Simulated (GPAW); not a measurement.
## 1T-ZrS2 monolayer: dipole along the normal against field, fitted and tested on a withheld row

System: 1T-ZrS2 monolayer, 2 S and 1 Zr in the cell. Cell as run: a = 3.681, b = 3.681, c = 20.896 Å, angles 90.0, 90.0, 120.0°, 3 atoms. From the study “Screening of a field by 1T-ZrS2 monolayer”.

Method: GPAW, PAW setups; layer in a repeated cell with vacuum, relaxation of atoms and in-plane cell; induced dipole against applied field (GPAW 26.7.0). Settings shared by all rows: cutoff 400 eV. The levels nearest the Fermi level on the mesh lie 1.22 eV apart, so the slab is gapped there: the smearing puts the Fermi level inside the gap, and from either face the ionisation energy is the work function plus 0.58 eV. Both are Kohn-Sham levels on the mesh, and semilocal gaps are too small, so the affinity tends to come out too large and the ionisation energy too small. The layer's cell and atoms come from the relaxation; spin-orbit coupling and temperature are left out.

Computed values, one withheld:

| field (V/Å) | dipole along the normal (e·Å) |
| --- | --- |
| -0.2 | ? |
| -0.1 | -0.0305 |
| -0.05 | -0.0152 |
| 0 | -0.0003 |
| 0.05 | 0.0152 |
| 0.1 | 0.0305 |
| 0.2 | 0.0610 |
| 0.3 | 0.0915 |

Q: What dipole along the normal should the row at field = -0.2 V/Å hold? Fit a suitable law to the other rows.

**Law.** In a weak field the induced dipole is proportional to the field, so the points should lie on a straight line whose intercept is the permanent dipole. In symbols, p = c0 + c1 F, with dipole along the normal in e·Å.

**Fit.** Least squares on 7 rows: the means are 0.0714286 for F and 0.0217429 for the value; the sums about the means are Sxx = 0.119286 and Sxy = 0.0363986. So c1 = Sxy/Sxx = 0.305138 and c0 = 0.0217429 − c1 × 0.0714286 = -5.2695e-5.

| field (V/Å) | computed | fit | computed − fit |
| --- | --- | --- | --- |
| -0.1 | -0.0305 | -0.03057 | 0.00007 |
| -0.05 | -0.0152 | -0.01531 | 0.00011 |
| 0 | -0.0003 | -0.00005 | -0.00025 |
| 0.05 | 0.0152 | 0.01520 | 0.00000 |
| 0.1 | 0.0305 | 0.03046 | 0.00004 |
| 0.2 | 0.0610 | 0.06097 | 0.00003 |
| 0.3 | 0.0915 | 0.09149 | 0.00001 |

The slope, 0.305 e Å²/V, is the response of the cell; times 14.40 eV Å it is a polarisability volume α of 4.39 Å³. Over the cell's area of 11.74 Å², 4πα/A = 4.7 Å, which in a slab model is d (1 − 1/ε).

**Prediction.** At field = -0.2 V/Å the law predicts -0.06108 e·Å. The computed value is -0.0610 e·Å, 0.00008 above the prediction (0.1 % of it). The row lies beyond the fitted rows, so this is an extrapolation. The miss is smaller than the rms residual of the fit, 0.00011.

Wall times in the study that this comes from, which may hold more runs than are used here (GPAW, whole script, PBE, ZrS2, 3 atoms, k-mesh 9×9, cutoff 400 eV): 8 runs, 20 to 67 s each, on 1 thread of Arm Neoverse V2, shared host.

[Hosts, paths, dates, database ids (printed as entryN), source tags and the programs' standing remarks are cut or masked in the printed files.]
